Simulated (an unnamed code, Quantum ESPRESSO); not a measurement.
## Quantum ESPRESSO and the unnamed code on the carriers of CeO2 (invented, started as CdI2)

Aim: do two plane-wave programs agree on the gap, masses and deformation potentials of CeO2 (invented, started as CdI2)?

Calculated with Quantum ESPRESSO 7.5 and the unnamed code; DFT PBE, scalar-relativistic, plane waves, SSSP efficiency pseudopotentials, in the first sound run; inputs show where later runs differ.

### 1. Set-up

It takes space group P-3m1 (No. 164, trigonal). Conventional cell: a = 3.621 Å, b = 3.621 Å, c = 5.416 Å, α = 90.00°, β = 90.00°, γ = 120.00°. Ce has 6 O at 2.28 Å nearest. O has 3 Ce at 2.28 Å nearest. Farther neighbours and most contacts between anions are not listed.

### 2. Ground state, Quantum ESPRESSO

The self-consistent density of the unstrained cell, on which its band runs build.

Contents of scf.in:

```
&control
   calculation = 'scf'
   prefix = 'x'
   outdir = './tmp'
   pseudo_dir = './pseudo'
   tprnfor = .true.
   tstress = .true.
/
&system
   ibrav = 0
   nat = 3
   ntyp = 2
   ecutwfc = 60.0
   ecutrho = 480.0
   occupations = 'fixed'
   nbnd = 14
/
&electrons
   conv_thr = 1.0d-12
   mixing_beta = 0.7
   electron_maxstep = 100
/
ATOMIC_SPECIES
 Ce    140.1160  Ce.upf
 O      15.9990  O.upf
CELL_PARAMETERS angstrom
     3.621493131    0.000000000    0.000000000
    -1.810746566    3.136305051    0.000000000
     0.000000000    0.000000000    5.416138887
ATOMIC_POSITIONS crystal
 Ce     0.000000000   0.000000000   0.000000000
 O      0.333333333   0.666666667   0.167208150
 O      0.666666667   0.333333333   0.832791850
K_POINTS automatic
 9 9 4 0 0 0
```

Launch:

```bash
> OMP_NUM_THREADS=1 mpirun -n 4 pw.x -nk 4 -in scf.in > scf.out
```

Output:

```text
Program PWSCF v.7.5

     This program is part of the open-source Quantum ESPRESSO suite
     for quantum simulation of materials; please cite
         "P. Giannozzi et al., J. Phys.:Condens. Matter 21 395502 (2009);
         "P. Giannozzi et al., J. Phys.:Condens. Matter 29 465901 (2017);
         "P. Giannozzi et al., J. Chem. Phys. 152 154105 (2020);
     in publications or presentations arising from this work. More details at

     file Ce.upf: wavefunction(s)  6S 0P 5D 0D 4F 0F renormalized
     file O.upf: wavefunction(s)  2P renormalized
     Message from routine setup:
     using ibrav=0 with symmetry is DISCOURAGED, use correct ibrav instead

     G-vector sticks info
     --------------------
     sticks:   dense  smooth     PW     G-vecs:    dense   smooth      PW
     Sum        1555     769    235                73685    26067    4161

     Using Slab Decomposition

     bravais-lattice index     =            0
     lattice parameter (alat)  =       6.8436  a.u.
     unit-cell volume          =     415.1379 (a.u.)^3
     number of atoms/cell      =            3
     number of atomic types    =            2
     number of electrons       =        24.00
     number of Kohn-Sham states=           14
     kinetic-energy cutoff     =      60.0000  Ry
     charge density cutoff     =     480.0000  Ry
     scf convergence threshold =      1.0E-12
     mixing beta               =       0.7000
     number of iterations used =            8  plain     mixing
     Exchange-correlation= SLA  PW   PBX  PBC
                           (   1   4   3   4   0   0   0)

     celldm(1)=   6.843630  celldm(2)=   0.000000  celldm(3)=   0.000000
     celldm(4)=   0.000000  celldm(5)=   0.000000  celldm(6)=   0.000000

     crystal axes: (cart. coord. in units of alat)
               a(1) = (   1.000000   0.000000   0.000000 )
               a(2) = (  -0.500000   0.866025   0.000000 )
               a(3) = (   0.000000   0.000000   1.495554 )

     reciprocal axes: (cart. coord. in units 2 pi/alat)
               b(1) = (  1.000000  0.577350 -0.000000 )
               b(2) = (  0.000000  1.154701  0.000000 )
               b(3) = (  0.000000 -0.000000  0.668648 )

     PseudoPot. # 1 for Ce read from file:
     ./pseudo/Ce.upf
     Pseudo is Projector augmented-wave + core cor, Zval = 12.0
     Shape of augmentation charge: BESSEL
     Using radial grid of 1102 points,  8 beta functions with:
                l(1) =   0
                l(2) =   0
                l(3) =   1
                l(4) =   1
                l(5) =   2
                l(6) =   2
                l(7) =   3
                l(8) =   3
     Q(r) pseudized with 0 coefficients

     PseudoPot. # 2 for O  read from file:
     ./pseudo/O.upf
     Pseudo is Projector augmented-wave + core cor, Zval =  6.0
     Shape of augmentation charge: BESSEL
     Using radial grid of 1095 points,  4 beta functions with:
                l(1) =   0
                l(2) =   0
                l(3) =   1
                l(4) =   1
     Q(r) pseudized with 0 coefficients

     atomic species   valence    mass     pseudopotential
     Ce               12.00   140.11600     Ce( 1.00)
     O                 6.00    15.99900     O ( 1.00)

     12 Sym. Ops., with inversion, found

   Cartesian axes

     site n.     atom                  positions (alat units)
         1        Ce     tau(   1) = (   0.0000000   0.0000000   0.0000000  )
         2        O      tau(   2) = (  -0.0000000   0.5773503   0.2500688  )
         3        O      tau(   3) = (   0.5000000   0.2886751   1.2454853  )

     number of k points=    43
                       cart. coord. in units 2pi/alat
        k(    1) = (   0.0000000   0.0000000   0.0000000), wk =   0.0061728
        k(    2) = (   0.0000000   0.0000000   0.1671621), wk =   0.0123457
        k(    3) = (   0.0000000   0.0000000  -0.3343242), wk =   0.0061728
        k(    4) = (   0.0000000   0.1283001   0.0000000), wk =   0.0370370
        k(    5) = (   0.0000000   0.1283001   0.1671621), wk =   0.0370370
        k(    6) = (   0.0000000   0.1283001  -0.3343242), wk =   0.0370370
        k(    7) = (   0.0000000   0.2566001   0.0000000), wk =   0.0370370
        k(    8) = (   0.0000000   0.2566001   0.1671621), wk =   0.0370370
        k(    9) = (   0.0000000   0.2566001  -0.3343242), wk =   0.0370370
        k(   10) = (   0.0000000   0.3849002   0.0000000), wk =   0.0370370
        k(   11) = (   0.0000000   0.3849002   0.1671621), wk =   0.0370370
        k(   12) = (   0.0000000   0.3849002  -0.3343242), wk =   0.0370370
        k(   13) = (   0.0000000   0.5132002   0.0000000), wk =   0.0370370
        k(   14) = (   0.0000000   0.5132002   0.1671621), wk =   0.0370370
        k(   15) = (   0.0000000   0.5132002  -0.3343242), wk =   0.0370370
        k(   16) = (   0.1111111   0.1924501   0.0000000), wk =   0.0370370
[...]
k(   36) = (   0.3333333   0.5773503  -0.3343242), wk =   0.0123457
        k(   37) = (   0.0000000   0.1283001  -0.1671621), wk =   0.0370370
        k(   38) = (   0.0000000   0.2566001  -0.1671621), wk =   0.0370370
        k(   39) = (   0.0000000   0.3849002  -0.1671621), wk =   0.0370370
        k(   40) = (   0.0000000   0.5132002  -0.1671621), wk =   0.0370370
        k(   41) = (  -0.1111111   0.3207501  -0.1671621), wk =   0.0740741
        k(   42) = (  -0.1111111   0.4490502  -0.1671621), wk =   0.0740741
        k(   43) = (  -0.2222222   0.5132002  -0.1671621), wk =   0.0740741

     Dense  grid:    73685 G-vectors     FFT dimensions: (  48,  48,  72)

     Smooth grid:    26067 G-vectors     FFT dimensions: (  36,  36,  54)

     Initial potential from superposition of free atoms

     starting charge      23.9930, renormalised to      24.0000
     Starting wfcs are   40 randomized atomic wfcs
     Checking if some PAW data can be deallocated...

     per-process dynamical memory:    64.4 Mb

     Self-consistent Calculation

     iteration #  1     ecut=    60.00 Ry     beta= 0.70
     Davidson diagonalization with overlap
     ethr =  1.00E-02,  avg # of iterations =  1.6

     total energy              =    -563.26139236 Ry
     estimated scf accuracy    <       1.96018221 Ry

     iteration #  2     ecut=    60.00 Ry     beta= 0.70
     Davidson diagonalization with overlap
     ethr =  8.17E-03,  avg # of iterations =  7.3

     total energy              =    -558.09033808 Ry
     estimated scf accuracy    <      89.97101440 Ry

     iteration #  3     ecut=    60.00 Ry     beta= 0.70
     Davidson diagonalization with overlap
     ethr =  8.17E-03,  avg # of iterations =  9.8

[...]
total energy              =    -565.78564844 Ry
     estimated scf accuracy    <          4.9E-12 Ry

     iteration # 50     ecut=    60.00 Ry     beta= 0.70
     Davidson diagonalization with overlap
     ethr =  1.00E-13,  avg # of iterations =  1.0

     End of self-consistent calculation

          k = 0.0000 0.0000 0.0000 (  3283 PWs)   bands (ev):

   -27.7508 -12.5187 -11.0517  -9.8593  -9.8593  -8.1179   1.5382   1.5382
     2.3318   3.8100   4.0728   4.0728   6.7087   6.8922

          k = 0.0000 0.0000 0.1672 (  3271 PWs)   bands (ev):

   -27.7506 -12.5284 -11.0435  -9.8591  -9.8591  -8.1189   1.5415   1.5415
     2.4726   3.6503   4.0656   4.0656   6.6914   6.8939

          k = 0.0000 0.0000-0.3343 (  3326 PWs)   bands (ev):

   -27.7505 -12.5379 -11.0354  -9.8589  -9.8589  -8.1200   1.5447   1.5447
     2.6646   3.4401   4.0583   4.0583   6.6758   6.8956

          k = 0.0000 0.1283 0.0000 (  3279 PWs)   bands (ev):

   -27.7232 -12.4455 -11.7319  -9.9133  -9.2047  -8.2919   1.6972   1.7936
     2.4142   3.7845   3.9849   4.0732   6.7271   6.9057

          k = 0.0000 0.1283 0.1672 (  3269 PWs)   bands (ev):

   -27.7231 -12.4541 -11.7279  -9.9131  -9.2011  -8.2926   1.6965   1.7839
     2.5304   3.6830   3.9734   4.0720   6.7103   6.9008

          k = 0.0000 0.1283-0.3343 (  3274 PWs)   bands (ev):

   -27.7229 -12.4638 -11.7219  -9.9129  -9.1983  -8.2939   1.7022   1.7820
     2.6788   3.4833   4.0245   4.0599   6.6954   6.8934

          k = 0.0000 0.2566 0.0000 (  3265 PWs)   bands (ev):

   -27.6522 -12.7418 -12.1344 -10.0456  -9.0130  -8.0763   2.0886   2.2896
     2.6598   3.5757   4.0613   4.0894   6.7744   6.8697

          k = 0.0000 0.2566 0.1672 (  3270 PWs)   bands (ev):

   -27.6521 -12.7371 -12.1451 -10.0453  -9.0121  -8.0716   2.0813   2.2222
     2.6900   3.7307   3.9695   4.0958   6.7598   6.8719

          k = 0.0000 0.2566-0.3343 (  3262 PWs)   bands (ev):

   -27.6519 -12.7386 -12.1472 -10.0451  -9.0124  -8.0710   2.0870   2.2608
     2.6880   3.5776   4.0816   4.1163   6.7483   6.8750

          k = 0.0000 0.3849 0.0000 (  3252 PWs)   bands (ev):

   -27.5691 -13.4636 -11.7629 -10.1889  -9.6462  -7.3867   2.2269   2.4971
     3.2788   3.6414   4.1514   4.2187   6.8286   6.8443

          k = 0.0000 0.3849 0.1672 (  3250 PWs)   bands (ev):

   -27.5690 -13.4605 -11.7718 -10.1886  -9.6462  -7.3818   2.1443   2.4817
     3.2165   3.8253   4.1658   4.2253   6.8179   6.8465

          k = 0.0000 0.3849-0.3343 (  3252 PWs)   bands (ev):

   -27.5689 -13.4597 -11.7743 -10.1882  -9.6492  -7.3820   2.1382   2.4818
     3.2074   3.7940   4.1571   4.3167   6.8118   6.8497

          k = 0.0000 0.5132 0.0000 (  3240 PWs)   bands (ev):

   -27.5136 -13.8635 -11.3233 -10.2787 -10.2509  -6.9975   2.0025   2.7257
     3.7956   3.9070   4.2283   4.2332   6.8184   6.8428

          k = 0.0000 0.5132 0.1672 (  3244 PWs)   bands (ev):

   -27.5135 -13.8614 -11.3288 -10.2783 -10.2530  -6.9953   1.9368   2.7077
     3.7977   3.9551   4.2483   4.2902   6.8206   6.8418

          k = 0.0000 0.5132-0.3343 (  3260 PWs)   bands (ev):

   -27.5134 -13.8600 -11.3302 -10.2780 -10.2582  -6.9955   1.8940   2.6970
     3.8577   3.9897   4.2529   4.2828   6.8253   6.8413

          k = 0.1111 0.1925 0.0000 (  3275 PWs)   bands (ev):

   -27.6739 -12.4112 -12.3195 -10.0549  -8.5552  -8.5484   1.9776   2.2159
     2.5358   3.7302   3.8096   4.1805   6.7594   6.8820

          k = 0.1111 0.1925 0.1672 (  3266 PWs)   bands (ev):

[...]
k = 0.1111 0.1925-0.3343 (  3258 PWs)   bands (ev):

[...]
k = 0.1111 0.3208 0.0000 (  3260 PWs)   bands (ev):

[...]
k = 0.1111 0.3208 0.1672 (  3259 PWs)   bands (ev):

[...]
k = 0.1111 0.3208-0.3343 (  3258 PWs)   bands (ev):

[...]
k = 0.1111 0.4491 0.0000 (  3252 PWs)   bands (ev):

[...]
k = 0.1111 0.4491 0.1672 (  3260 PWs)   bands (ev):

[...]
k = 0.1111 0.4491-0.3343 (  3252 PWs)   bands (ev):

[...]
k = 0.1111 0.5774 0.0000 (  3256 PWs)   bands (ev):

[...]
k = 0.1111 0.5774 0.1672 (  3249 PWs)   bands (ev):

[...]
k = 0.1111 0.5774-0.3343 (  3244 PWs)   bands (ev):

[...]
k = 0.2222 0.3849 0.0000 (  3250 PWs)   bands (ev):

[...]
k = 0.2222 0.3849 0.1672 (  3256 PWs)   bands (ev):

[...]
k = 0.2222 0.3849-0.3343 (  3256 PWs)   bands (ev):

[...]
k = 0.2222 0.5132 0.0000 (  3262 PWs)   bands (ev):

[...]
k = 0.2222 0.5132 0.1672 (  3257 PWs)   bands (ev):

[...]
k = 0.2222 0.5132-0.3343 (  3244 PWs)   bands (ev):

[...]
k = 0.3333 0.5774 0.0000 (  3252 PWs)   bands (ev):

[...]
k = 0.3333 0.5774 0.1672 (  3261 PWs)   bands (ev):

[...]
k = 0.3333 0.5774-0.3343 (  3252 PWs)   bands (ev):

   -27.4742 -13.1823 -13.1823 -10.3016  -8.1724  -8.1724   2.9389   3.4225
[...]
k = 0.0000 0.1283-0.1672 (  3269 PWs)   bands (ev):

   -27.7231 -12.4554 -11.7258  -9.9131  -9.2018  -8.2931   1.7029   1.7895
[...]
k = 0.0000 0.2566-0.1672 (  3270 PWs)   bands (ev):

   -27.6521 -12.7432 -12.1365 -10.0454  -9.0132  -8.0756   2.0943   2.3340
[...]
k = 0.0000 0.3849-0.1672 (  3250 PWs)   bands (ev):

   -27.5690 -13.4628 -11.7654 -10.1886  -9.6492  -7.3869   2.2202   2.4972
     3.2657   3.6285   4.1427   4.2960   6.8229   6.8475

          k = 0.0000 0.5132-0.1672 (  3244 PWs)   bands (ev):

   -27.5135 -13.8621 -11.3247 -10.2784 -10.2561  -6.9977   1.9562   2.7148
     3.8801   3.9301   4.2113   4.2379   6.8217   6.8440

          k =-0.1111 0.3208-0.1672 (  3259 PWs)   bands (ev):

   -27.5965 -13.1341 -12.1160 -10.2661  -8.9877  -7.8201   2.4198   2.4961
     2.8520   3.5413   4.0056   4.3132   6.8003   6.8732

          k =-0.1111 0.4491-0.1672 (  3260 PWs)   bands (ev):

   -27.5267 -13.6447 -11.9086 -10.3750  -9.4400  -7.3123   2.2295   2.7751
     3.5124   3.7705   4.1149   4.3173   6.8354   6.8730

          k =-0.2222 0.5132-0.1672 (  3257 PWs)   bands (ev):

   -27.4892 -13.5587 -12.5663 -10.3392  -8.8265  -7.6165   2.5745   3.2118
     3.4659   3.9112   3.9592   4.2064   6.8670   6.9157

     highest occupied, lowest unoccupied level (ev):     4.3769    6.6758

!    total energy              =    -565.78564844 Ry
     total all-electron energy =      -783.479433 Ry
     estimated scf accuracy    <          6.0E-13 Ry

     The total energy is the sum of the following terms:
     one-electron contribution =     -80.08606359 Ry
     hartree contribution      =      53.72421923 Ry
     xc contribution           =     -28.67730269 Ry
     ewald contribution        =     -86.94479189 Ry
     one-center paw contrib.   =    -423.80170950 Ry

     convergence has been achieved in  50 iterations

     Forces acting on atoms (cartesian axes, Ry/au):

     atom    1 type  1   force =    -0.00000000    0.00000000    0.00000000
     atom    2 type  2   force =     0.00000000   -0.00000000   -0.00003956
     atom    3 type  2   force =    -0.00000000   -0.00000000    0.00003956

     Total force =     0.000056     Total SCF correction =     0.000000

     Computing stress (Cartesian axis) and pressure

          total   stress  (Ry/bohr**3)                   (kbar)     P=       -1.21
  -0.00000931  -0.00000000  -0.00000000           -1.37       -0.00       -0.00
  -0.00000000  -0.00000931  -0.00000000           -0.00       -1.37       -0.00
   0.00000000   0.00000000  -0.00000599            0.00        0.00       -0.88

     Writing all to output data dir ./tmp/x.save/ :
     XML data file, charge density, pseudopotentials, collected wavefunctions

   JOB DONE.
```

It took 77 s on 4 MPI ranks of Arm Neoverse V2, shared host; peak memory 0.25 GiB; 5.1 min of CPU time.

A gap read on the k-mesh alone can miss the band edges.

Numbers from this step:

```
free energy                  : -7697.9059 eV
energy per atom              : -2565.9686 eV
volume per atom              : 20.51 Å³
pressure                     : -0.1207 GPa
gap on the ground-state mesh : 2.299 eV
```

At this level the gap is 2.30 eV on the k-mesh of the self-consistent run, which can miss the band edges.

(Part 1 of 4 ends here.)

[Launcher and loader lines and one remark on files are left out of these logs.]

[Logs are printed without paths, hosts, clocks, repeated set-up lines and the standing remarks that a program may print on its own settings, such as how far it seeks lower states.]

[Hosts, paths, dates, database ids (printed as entryN), source tags and the programs' standing remarks are cut or masked in the printed files.]
